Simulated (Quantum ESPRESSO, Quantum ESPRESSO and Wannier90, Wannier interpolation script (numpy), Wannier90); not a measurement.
# 1T CrFI monolayer: anomalous Hall and Nernst conductivities from Wannier functions

How large a transverse current does the Berry curvature of 1T CrFI monolayer drive, and how does it follow the filling?

Method: PBE, plane waves, spinors with spin–orbit coupling; Wannier interpolation, in Quantum ESPRESSO and Wannier90.

Most raw output is cut from this account.

**1. Starting point**

The cell holds 3 atoms: 1 Cr, 1 F and 1 I. Cell: a = 3.252 Å, b = 3.252 Å, c = 15.870 Å, α = 90.0°, β = 90.0°, γ = 120.0°. own sheet built from covalent radii, 13 A of vacuum; start for a relaxation. Vacuum lies along c.

As a file:

```cif
data_structure
_symmetry_space_group_name_H-M 'P 1'
_symmetry_Int_Tables_number 1
_cell_length_a 3.2516
_cell_length_b 3.2516
_cell_length_c 15.8700
_cell_angle_alpha 90.000
_cell_angle_beta 90.000
_cell_angle_gamma 120.000
_cell_volume 145.32
loop_
_atom_site_label
_atom_site_type_symbol
_atom_site_fract_x
_atom_site_fract_y
_atom_site_fract_z
_atom_site_occupancy
Cr1 Cr 0.00000 0.00000 0.52268 1
F2 F 0.33333 0.66667 0.57904 1
I3 I 0.66667 0.33333 0.39828 1
```

 

**2. Coarse relaxation**

The built sheet is only a guess, so atoms and in-plane cell are relaxed first, cheaply: no spin–orbit coupling and a coarse mesh. The height of the cell is held.

relax.in reads:

```
&control
  calculation = 'vc-relax', prefix = 'w', outdir = './tmp', pseudo_dir = './pseudo', forc_conv_thr = 2e-03, etot_conv_thr = 1e-5, nstep = 45
/
&system
  ibrav = 0, nat = 3, ntyp = 3
  ecutwfc = 85
  occupations = 'smearing', smearing = 'fd', degauss = 0.003675
  nspin = 2
  starting_magnetization(1) = 0.321
/
&electrons
  conv_thr = 1e-09, mixing_beta = 0.4, electron_maxstep = 100
/
&ions
/
&cell
  cell_dofree = '2Dxy', press_conv_thr = 2.0
/
CELL_PARAMETERS angstrom
 3.2516400000 0.0000000000 0.0000000000
 -1.6258200000 2.8160030000 0.0000000000
 0.0000000000 0.0000000000 15.8700000000
ATOMIC_SPECIES
 Cr 1.0 Cr.upf
 F 1.0 F.upf
 I 1.0 I.upf
ATOMIC_POSITIONS crystal
 Cr 0.0000000000 0.0000000000 0.5226822100
 F 0.3333333300 0.6666666700 0.5790418300
 I 0.6666666700 0.3333333300 0.3982759600
K_POINTS automatic
 6 6 1 0 0 0
```

Launch:

```console
OMP_NUM_THREADS=1 mpirun -n 4 pw.x -nk 4 -in relax.in > relax.out
```

The job ended after 4.7 min (4 MPI ranks of Arm Neoverse V1, shared host).

Over 12 geometries the lattice constant goes from 3.252 to 3.601 Å and the thickness between the outer atoms from 2.87 to 2.66 Å; the total force ends at 0.021 eV/Å.

**3. Relaxation**

A finer mesh and a tighter force limit carry the relaxation on; a new start also renews the basis for the changed cell.

relax.in reads:

```
&control
  calculation = 'vc-relax', prefix = 'w', outdir = './tmp', pseudo_dir = './pseudo', forc_conv_thr = 4e-04, etot_conv_thr = 1e-5, nstep = 45
/
&system
  ibrav = 0, nat = 3, ntyp = 3
  ecutwfc = 85
  occupations = 'smearing', smearing = 'fd', degauss = 0.003675
  nspin = 2
  starting_magnetization(1) = 0.321
/
&electrons
  conv_thr = 1e-09, mixing_beta = 0.4, electron_maxstep = 100
/
&ions
/
&cell
  cell_dofree = '2Dxy', press_conv_thr = 0.5
/
CELL_PARAMETERS angstrom
 3.6010610383 0.0000000000 0.0000000000
 -1.8005305192 3.1186103398 0.0000000000
 0.0000000000 0.0000000000 15.8700000000
ATOMIC_SPECIES
 Cr 1.0 Cr.upf
 F 1.0 F.upf
 I 1.0 I.upf
ATOMIC_POSITIONS crystal
 Cr 0.0000000000 0.0000000000 0.5214061682
 F 0.3333333333 0.6666666667 0.5731307910
 I 0.6666666667 0.3333333333 0.4054630408
K_POINTS automatic
 7 7 1 0 0 0
```

The job ended after 5.1 min (4 MPI ranks; 20 min of CPU time).

Over 13 geometries the lattice constant goes from 3.601 to 3.701 Å and the thickness between the outer atoms from 2.66 to 2.57 Å; the total force ends at 0.0091 eV/Å.

**4. The state with spin–orbit coupling**

Anomalous and spin Hall currents need spin–orbit coupling here, so the states are spinors from the start. The run fixes the density and the energy scale for the windows of the Wannier step. With the coupling on, the direction of the moments lowers the symmetry and decides which components may be finite.

Starting order: parallel moments, majority spin along (0.00, 0.00, 1.00).

scf.in reads:

```
&control
  calculation = 'scf', prefix = 'w', outdir = './tmp', pseudo_dir = './pseudo'
/
&system
  ibrav = 0, nat = 3, ntyp = 3
  ecutwfc = 80
  occupations = 'smearing', smearing = 'fd', degauss = 0.003675
  nbnd = 39
  noncolin = .true., lspinorb = .true.
  starting_magnetization(1) = 0.321, angle1(1) = 0.0000, angle2(1) = 0.0000
/
&electrons
  conv_thr = 1e-09, mixing_beta = 0.7, mixing_mode = 'TF', electron_maxstep = 100
/
CELL_PARAMETERS angstrom
 3.70147903 0.00000000 0.00000000
 -1.85073951 3.20557487 0.00000000
 0.00000000 0.00000000 15.87000000
ATOMIC_SPECIES
 Cr 1.0 Cr.upf
 F 1.0 F.upf
 I 1.0 I.upf
ATOMIC_POSITIONS crystal
 Cr -0.00000000 -0.00000000 0.52128903
 F 0.33333333 0.66666667 0.57032208
 I 0.66666667 0.33333333 0.40838888
K_POINTS automatic
 7 7 1 0 0 0
```

Launch:

```console
OMP_NUM_THREADS=1 mpirun -n 4 pw.x -nk 4 -in scf.in > scf.out
```

It took 3.7 min on 4 MPI ranks.

This step gave:

- Fermi energy: -0.1696 eV
- magnetization: 0, 0, 4 μB
- absolute magnetization: 4.22 μB

Spin moment in the sphere by atom:

| atom | x (μB) | y (μB) | z (μB) | size |
| --- | --- | --- | --- | --- |
| Cr1 | 0.00 | 0.00 | 3.40 | 3.40 |
| F2 | 0.00 | 0.00 | 0.03 | 0.03 |
| I3 | 0.00 | 0.00 | -0.09 | 0.09 |

The run ends ferromagnetic, in the typed pattern.

**5. Reference path**

A path that lies mostly off the mesh serves as the test of the interpolation.

bands.in reads:

```
&control
  calculation = 'bands', prefix = 'w', outdir = './tmp', pseudo_dir = './pseudo', verbosity = 'low'
/
&system
  ibrav = 0, nat = 3, ntyp = 3
  ecutwfc = 80
  occupations = 'smearing', smearing = 'fd', degauss = 0.003675
  nbnd = 39
  noncolin = .true., lspinorb = .true.
  starting_magnetization(1) = 0.321, angle1(1) = 0.0000, angle2(1) = 0.0000
/
&electrons
  conv_thr = 1e-09, mixing_beta = 0.7, mixing_mode = 'TF', electron_maxstep = 100, diago_full_acc = .true.
/
CELL_PARAMETERS angstrom
 3.70147903 0.00000000 0.00000000
 -1.85073951 3.20557487 0.00000000
 0.00000000 0.00000000 15.87000000
ATOMIC_SPECIES
 Cr 1.0 Cr.upf
 F 1.0 F.upf
 I 1.0 I.upf
ATOMIC_POSITIONS crystal
 Cr -0.00000000 -0.00000000 0.52128903
 F 0.33333333 0.66666667 0.57032208
 I 0.66666667 0.33333333 0.40838888
K_POINTS crystal_b
4
 0.00000000 0.00000000 0.00000000 10
 0.50000000 -0.00000000 0.00000000 10
 0.33333333 0.33333333 0.00000000 10
 0.00000000 0.00000000 0.00000000 10
```

Launch:

```console
OMP_NUM_THREADS=1 mpirun -n 4 pw.x -nk 4 -in bands.in > bands.out
```

Run time: 2.4 min. Hardware: 4 MPI ranks; 9.5 min of CPU time.

**6. States on the Wannier mesh**

This interface needs every point of a uniform mesh, without symmetry, and many empty states for the outer window.

nscf.in reads:

```
&control
  calculation = 'nscf', prefix = 'w', outdir = './tmp', pseudo_dir = './pseudo', verbosity = 'low'
/
&system
  ibrav = 0, nat = 3, ntyp = 3
  ecutwfc = 80
  occupations = 'smearing', smearing = 'fd', degauss = 0.003675
  nbnd = 102
  noncolin = .true., lspinorb = .true.
  starting_magnetization(1) = 0.321, angle1(1) = 0.0000, angle2(1) = 0.0000
  nosym = .true., noinv = .true.
/
&electrons
  conv_thr = 1e-09, mixing_beta = 0.7, mixing_mode = 'TF', electron_maxstep = 100, diago_full_acc = .true.
/
CELL_PARAMETERS angstrom
 3.70147903 0.00000000 0.00000000
 -1.85073951 3.20557487 0.00000000
 0.00000000 0.00000000 15.87000000
ATOMIC_SPECIES
 Cr 1.0 Cr.upf
 F 1.0 F.upf
 I 1.0 I.upf
ATOMIC_POSITIONS crystal
 Cr -0.00000000 -0.00000000 0.52128903
 F 0.33333333 0.66666667 0.57032208
 I 0.66666667 0.33333333 0.40838888
K_POINTS crystal
16
 0.0000000000 0.0000000000 0.0000000000 0.06250000
 0.0000000000 0.2500000000 0.0000000000 0.06250000
 0.0000000000 0.5000000000 0.0000000000 0.06250000
 ... (the rest of the uniform mesh)
```

Launch:

```console
OMP_NUM_THREADS=1 mpirun -n 4 pw.x -nk 4 -in nscf.in > nscf.out
```

It took 5.5 min on 4 MPI ranks; 22 min of CPU time.

**7. Overlaps, projections and spin matrices**

Overlaps between neighbouring points give spreads and the position operator; the spin matrices serve the spin current.

pw2wan.in reads:

```
&inputpp
  outdir = './tmp', prefix = 'w', seedname = 'w'
  write_mmn = .true., write_amn = .true., write_spn = .true., spn_formatted = .true.
/
```

Launch:

```console
OMP_NUM_THREADS=1 mpirun -n 4 pw2wannier90.x -in pw2wan.in > pw2wannier90.out
```

The job ended after 43 s (4 MPI ranks).

**8. Wannier90**

The subspace is chosen for smoothness across the zone with the frozen states kept; with no localisation steps the functions are the projections of the trial orbitals on that subspace.

w.win reads:

```
num_wann = 28
num_bands = 94
exclude_bands = 1-8
dis_win_max = 18.76
dis_froz_max = 2.83
dis_num_iter = 100
dis_conv_tol = 1e-7
dis_mix_ratio = 0.8
num_iter = 0
conv_tol = 1e-6
conv_window = 4
num_print_cycles = 50
guiding_centres = true
spinors = true
spn_formatted = true
write_u_matrices = true
begin projections
f=-0.000000,-0.000000,0.521289:s;d
f=0.333333,0.666667,0.570322:s;p
f=0.666667,0.333333,0.408389:s;p
end projections
begin unit_cell_cart
ang
 3.70147903 0.00000000 0.00000000
 -1.85073951 3.20557487 0.00000000
 0.00000000 0.00000000 15.87000000
end unit_cell_cart
begin atoms_frac
Cr -0.00000000 -0.00000000 0.52128903
F 0.33333333 0.66666667 0.57032208
I 0.66666667 0.33333333 0.40838888
end atoms_frac
mp_grid = 4 4 1
begin kpoints
 0.0000000000 0.0000000000 0.0000000000
 0.0000000000 0.2500000000 0.0000000000
 0.0000000000 0.5000000000 0.0000000000
 ... (the rest of the uniform mesh)
end kpoints
```

Launch:

```console
OMP_NUM_THREADS=1 mpirun -n 4 wannier90.x w > wannier90.out
```

This step gave:

* gauge-invariant spread: 25.77 Å²
* diagonal spread: 0.04900 Å²
* off-diagonal spread: 9.952 Å²
* total spread: 35.77 Å²

**9. Check of the interpolation**

Before any sum the model is held against the path.

w.win reads:

```
(the same file with)
geninterp = true
```

Launch:

```console
OMP_NUM_THREADS=1 postw90.x w > geninterp.out
```

Wannier model against the run's bands. Electronic bands along the path, in eV, zero at the Fermi level; # counts the bands kept:

| point | #12 | #13 | #14 | #15 | #16 | #17 | #18 | #19 |
| --- | --- | --- | --- | --- | --- | --- | --- | --- |
| Γ | -1.48 | -1.36 | -1.11 | 0.37 | 0.74 | 1.46 | 1.99 | 2.22 |
| halfway | -1.51 | -1.17 | -1.10 | -0.32 | 0.30 | 1.95 | 2.33 | 2.62 |
| M | -1.51 | -1.21 | -1.13 | -0.02 | 0.20 | 1.77 | 2.62 | 2.87 |
| halfway | -1.48 | -1.21 | -1.06 | -0.37 | 0.27 | 2.04 | 2.44 | 2.73 |
| K | -1.47 | -1.18 | -1.01 | -0.72 | 0.45 | 2.24 | 2.32 | 2.63 |
| halfway | -1.49 | -1.16 | -1.09 | -0.18 | -0.04 | 2.10 | 2.44 | 2.52 |
| Γ | -1.48 | -1.36 | -1.11 | 0.37 | 0.74 | 1.46 | 1.99 | 2.22 |

The same for DFT:

| point | #12 | #13 | #14 | #15 | #16 | #17 | #18 | #19 |
| --- | --- | --- | --- | --- | --- | --- | --- | --- |
| Γ | -1.48 | -1.36 | -1.11 | 0.37 | 0.74 | 1.46 | 1.99 | 2.22 |
| M | -1.51 | -1.21 | -1.13 | -0.02 | 0.20 | 1.77 | 2.62 | 2.87 |
| K | -1.47 | -1.19 | -1.01 | -0.66 | 0.43 | 2.20 | 2.37 | 2.60 |
| Γ | -1.48 | -1.36 | -1.11 | 0.37 | 0.74 | 1.46 | 1.99 | 2.22 |

Read from the output:

```
miss along the path near the Fermi energy, r.m.s.  : 0.0156 eV
miss along the path near the Fermi energy, largest : 0.0562 eV
```

**10. Hall conductivity by postw90**

postw90 sums the same curvature point by point at zero temperature, here on a coarse mesh as a check of size and sign.

w.win reads:

```
(the same file with)
berry = true
berry_task = ahc
berry_kmesh = 48 48 1
berry_curv_adpt_kmesh = 3
berry_curv_adpt_kmesh_thresh = 100
fermi_energy_min = -1.1696
fermi_energy_max = 0.8304
fermi_energy_step = 0.1
```

Launch:

```console
OMP_NUM_THREADS=1 mpirun -n 4 postw90.x w > ahc.out
```

T = 0 K, mesh [48, 48, 1]. Anomalous Hall conductivity, xy against shift of the Fermi energy, zero at the Fermi energy typed for the model:

| shift of the Fermi energy (eV) | anomalous Hall conductivity, xy (e²/h) |
| --- | --- |
| -1.000 | 0.002 |
| -0.900 | 0 |
| -0.800 | 0 |
| -0.700 | 0.005 |
| -0.600 | 0.015 |
| -0.500 | 0.02 |
| -0.400 | 0.028 |
| -0.300 | 0.042 |
| -0.200 | 0.791 |
| -0.100 | 1.16 |
| 0.000 | 0.119 |
| 0.100 | -0.188 |
| 0.200 | -0.493 |
| 0.300 | -0.591 |
| 0.400 | -0.476 |
| 0.500 | -0.242 |
| 0.600 | -0.072 |
| 0.700 | -0.004 |
| 0.800 | 0 |
| 0.900 | 0 |
| 1.000 | 0 |

The scan is centred on the Fermi energy typed for the model. At zero temperature and on this coarse mesh it is a rough check: at zero shift it gives 0.119 against 0.191 from the script's dense sum, whose Fermi energy is moved by +21 meV.

**11. Berry-phase sums**

The Berry curvature peaks sharply where spin–orbit coupling splits states near the Fermi energy, so the sum is repeated on finer meshes, and a temperature smooths the occupation step.

A script takes Wannier90's subspace and gauge as they are, with no iterations of its own, and reads the exact spin matrices. Pairs of states closer than 0.02 eV are damped in the spin and orbital sums (the key broadening serves the optics alone). Meshes are rounded to multiples of the Wannier mesh, and the results are averaged over the point group, which imposes its zeros and equalities. The cell holds 15.9 Å along the normal, vacuum included. Logs give S/cm of that cell; tables and results give the sheet's conductance, and components with a current or field along the normal have no meaning. The axis is that of the majority spin, which the programs print as a positive magnetization.

berry.in reads:

```
seed = w
model = wannier90
reduce_mesh = true
fermi_energy = -0.16962
temperature = 300
threads = 4
electrons = 20
moments = 0.000 0.000 3.404  -0.000 0.000 0.034  0.000 -0.000 -0.088
meshes = 52 52 1  108 108 1  164 164 1
outer_window = -24.26 18.76
frozen_window = -24.26 2.83
broadening = 0.1
plane = -0.5 -0.5 -0.0  1 0 0  0 1 0
plane_points = 61
node_window = 0.2
node_mesh = 14
filled_bands = 20
```

Launch:

```console
python berry.py berry.in
```

Run time: 8.1 s. Hardware: 4 threads; peak memory 0.15 GiB.

Counting electrons on the dense mesh moves the Fermi energy by +21 meV from the typed one; the mesh and smearing of the self-consistent run and the miss of the model all enter. All sums of the script use the moved value.

The model follows the run's bands within 1.5 eV of the Fermi energy to 16 meV r.m.s. and 56 meV at worst, inside the 50 and 400 meV that were set as limits.

On the meshes from coarse to fine the Hall conductance at 300 K reads 0.191, 0.191 and 0.191 e²/h. The last step changes it by under 1 %, so at the Fermi energy the sum has settled for this model.

On the meshes from coarse to fine the spin Hall component z:xy at 300 K reads -0.088, -0.088 and -0.087 (hbar/e) e²/h. The value is small.

The hybrid Wannier centre by k along the second vector; 7 of 20 lines; values in fraction of the first vector:

| k along the second vector | 1 | 2 | 3 | 4 | 5 | 6 | 7 |
| --- | --- | --- | --- | --- | --- | --- | --- |
| 0.000 | 0.003 | 0.038 | 0.311 | 0.321 | 0.324 | 0.329 | 0.332 |
| 0.050 | 0.002 | 0.032 | 0.311 | 0.321 | 0.325 | 0.329 | 0.332 |
| 0.100 | 0.003 | 0.042 | 0.311 | 0.321 | 0.325 | 0.329 | 0.332 |
| 0.150 | 0.004 | 0.082 | 0.313 | 0.322 | 0.326 | 0.33 | 0.332 |
| 0.200 | 0 | 0.015 | 0.318 | 0.323 | 0.328 | 0.332 | 0.333 |
| 0.250 | 0.001 | 0.023 | 0.318 | 0.324 | 0.329 | 0.332 | 0.333 |
| 0.300 | 0.002 | 0.027 | 0.318 | 0.326 | 0.33 | 0.333 | 0.333 |
| 0.350 | 0.003 | 0.049 | 0.319 | 0.327 | 0.33 | 0.333 | 0.334 |
| 0.400 | 0 | 0.005 | 0.209 | 0.321 | 0.328 | 0.33 | 0.333 |
| 0.450 | 0 | 0.006 | 0.242 | 0.322 | 0.329 | 0.33 | 0.332 |
| 0.500 | 0.001 | 0.007 | 0.253 | 0.322 | 0.329 | 0.33 | 0.332 |
| 0.550 | 0.001 | 0.007 | 0.263 | 0.323 | 0.329 | 0.33 | 0.332 |
| 0.600 | 0.001 | 0.006 | 0.273 | 0.322 | 0.328 | 0.33 | 0.333 |
| 0.650 | 0.003 | 0.008 | 0.315 | 0.327 | 0.33 | 0.332 | 0.334 |
| 0.700 | 0.002 | 0.018 | 0.316 | 0.326 | 0.33 | 0.333 | 0.334 |
| 0.750 | 0.001 | 0.023 | 0.316 | 0.324 | 0.329 | 0.333 | 0.333 |
| 0.800 | 0.001 | 0.078 | 0.314 | 0.323 | 0.328 | 0.332 | 0.333 |
| 0.850 | 0.001 | 0.003 | 0.201 | 0.313 | 0.322 | 0.326 | 0.331 |
| 0.900 | 0.001 | 0.005 | 0.141 | 0.312 | 0.321 | 0.325 | 0.33 |
| 0.950 | 0 | 0.005 | 0.069 | 0.311 | 0.321 | 0.325 | 0.329 |
| 1.000 | 0.003 | 0.038 | 0.311 | 0.321 | 0.324 | 0.329 | 0.332 |

The lowest 20 bands of the model come within 40 meV of the next, too close against the model's miss for its index to be trusted.

T = 300 K, mesh [164, 164, 1]. Table of anomalous Hall conductivity, xy by shift of the Fermi energy, zero at the neutral filling:

| shift of the Fermi energy (eV) | anomalous Hall conductivity, xy (e²/h) |
| --- | --- |
| -1.50 | 0.513 |
| -1.40 | 0.305 |
| -1.35 | 0.259 |
| -1.25 | -0.153 |
| -1.20 | -0.725 |
| -1.10 | -0.511 |
| -1.00 | -0.015 |
| -0.95 | -0.002 |
| -0.85 | 0 |
| -0.75 | 0.001 |
| -0.70 | 0.003 |
| -0.60 | 0.012 |
| -0.55 | 0.016 |
| -0.45 | 0.026 |
| -0.35 | 0.071 |
| -0.30 | 0.201 |
| -0.20 | 1.30 |
| -0.10 | 1.21 |
| -0.05 | 0.559 |
| 0.00 | 0.19 |
| 0.05 | -0.023 |
| 0.10 | -0.174 |
| 0.20 | -0.459 |
| 0.30 | -0.532 |
| 0.35 | -0.488 |
| 0.45 | -0.32 |
| 0.55 | -0.132 |
| 0.60 | -0.064 |
| 0.70 | -0.005 |
| 0.75 | -0.001 |
| 0.85 | 0 |
| 0.95 | 0 |
| 1.00 | 0 |
| 1.10 | 0 |
| 1.20 | 0 |
| 1.25 | 0 |
| 1.35 | 0 |
| 1.40 | 0 |
| 1.50 | 0.003 |

T = 300 K, mesh [164, 164, 1]. The spin Hall conductivity, z:xy by shift of the Fermi energy, zero at the neutral filling:

shift of the Fermi energy (eV), spin Hall conductivity, z:xy ((hbar/e) e²/h) and a bar from the least value:
```
    -1.50      0.252 ############################
    -1.35      0.003 ####################
    -1.20      0.324 ##############################
    -1.05      0.049 #####################
    -0.95      0.006 ####################
    -0.80      0.005 ####################
    -0.65      0.001 ####################
    -0.50     -0.005 ####################
    -0.35     -0.031 ###################
    -0.20     -0.623 
    -0.05     -0.267 ###########
     0.00     -0.087 #################
     0.05      0.018 ####################
     0.20      0.232 ###########################
     0.35      0.245 ###########################
     0.50      0.112 #######################
     0.65      0.012 ####################
     0.80      0.001 ####################
     0.95      0.001 ####################
     1.05      0.001 ####################
     1.20      0.001 ####################
     1.35      0.001 ####################
     1.50      0.000 ####################
```

Sign(Ω) log10(1 + |Ω|/Å²), Ω along z of the filled states over k along [1.0, 0.0, 0.0] and k along [0.0, 1.0, 0.0].

Ten even steps from '0' (-0.99) to '9' (0.90), each cell a mean:
```
148887655678873100123444321000
014677544557764200123444443200
002455345553455310123445544321
211345433442345431123445554432
321234554333455542113445555443
323324566778766543243344444444
334542467789987764245433444443
223553278997577887434542223332
111222389965555679952221111111
001234578966555566986543210000
013444567875556655697655443210
335555556786555655568765555543
888875445789555555549875445688
888887323368975566559985223588
766677555435788876798875255567
665566655552567789998765245546
555555555552355667876665424545
655555556665445554222455543566
765555555678755443254323445787
876555555678875432245541234578
887665555678874211023421111247
378876556678972100123333210002
```
Columns: k along [1.0, 0.0, 0.0] from -0.5 to 0.5; rows upwards: k along [0.0, 1.0, 0.0] from -0.5 to 0.5.

**12. By hand**

The log gives 46.5 S/cm for a cell 15.87 Å high. A sheet's conductance is that value times the height: 46.5 S/cm × 15.87×10⁻⁸ cm = 0.738×10⁻⁵ S. One quantum is e²/h = 3.874×10⁻⁵ S, so the sheet carries 0.191 e²/h, whatever the vacuum.

**13. Results**

| Property | Result |
| --- | --- |
| state | ferromagnetic |
| anomalous Hall conductivity at 300 K, σ_xy | 0.191 e²/h |
| anomalous Nernst conductivity at 300 K | 1.6 nA/K, in doubt |
| spin Hall conductivity z:xy (spin:current,field) at 300 K | -0.087 (hbar/e) e²/h |
| Wannier functions | 28, miss along the path 16 meV r.m.s. near the Fermi energy |

In words: At 300 K the intrinsic Hall conductivity of the sheet is 0.191 e²/h. The spin Hall conductivity z:xy is -0.087 (hbar/e) e²/h. Within ±1.0 eV this spin Hall component is largest in size, about -0.81, with the Fermi energy shifted by -0.15 eV, and it changes sign in that range; away from zero shift the mesh wasn't checked. In doubt: the Nernst value (not checked against a second model). A shift of the Fermi energy by ±0.1 eV moves the largest component between -0.174 and 1.21 e²/h, so doping, disorder or another functional can change it much. The curvature on the map reaches about 9.7 Å². In the results only the spin Hall component with the spin along the moments is given; where spin–orbit splittings are small, it also hangs on the damping of close pairs (0.02 eV here). Only the intrinsic part is computed; wherever there are carriers, scattering adds side-jump and skew parts of either sign. The typed magnetic state was kept; it was not shown to be the lowest, and a real sample may order otherwise. Without a Hubbard U, semilocal functionals describe the d shells of such compounds poorly.

[Logs and program files are shortened in this print: banners, set-up blocks, solver, clock and traceback lines can be left out without a mark of their own.]

[Logs are printed without paths, hosts, clocks, repeated set-up lines and the standing remarks that a program may print on its own settings, such as how far it seeks lower states.]

[Hosts, paths, dates, database ids (printed as entryN), source tags and the programs' standing remarks are cut or masked in the printed files.]

[Where a cell is said to come from a database of computed structures, the database is the Materials Project.]

[Lattice constants of own cells that a recipe calls measured were typed without a cited source.]

[This study's Quantum ESPRESSO runs used version 7.5.]
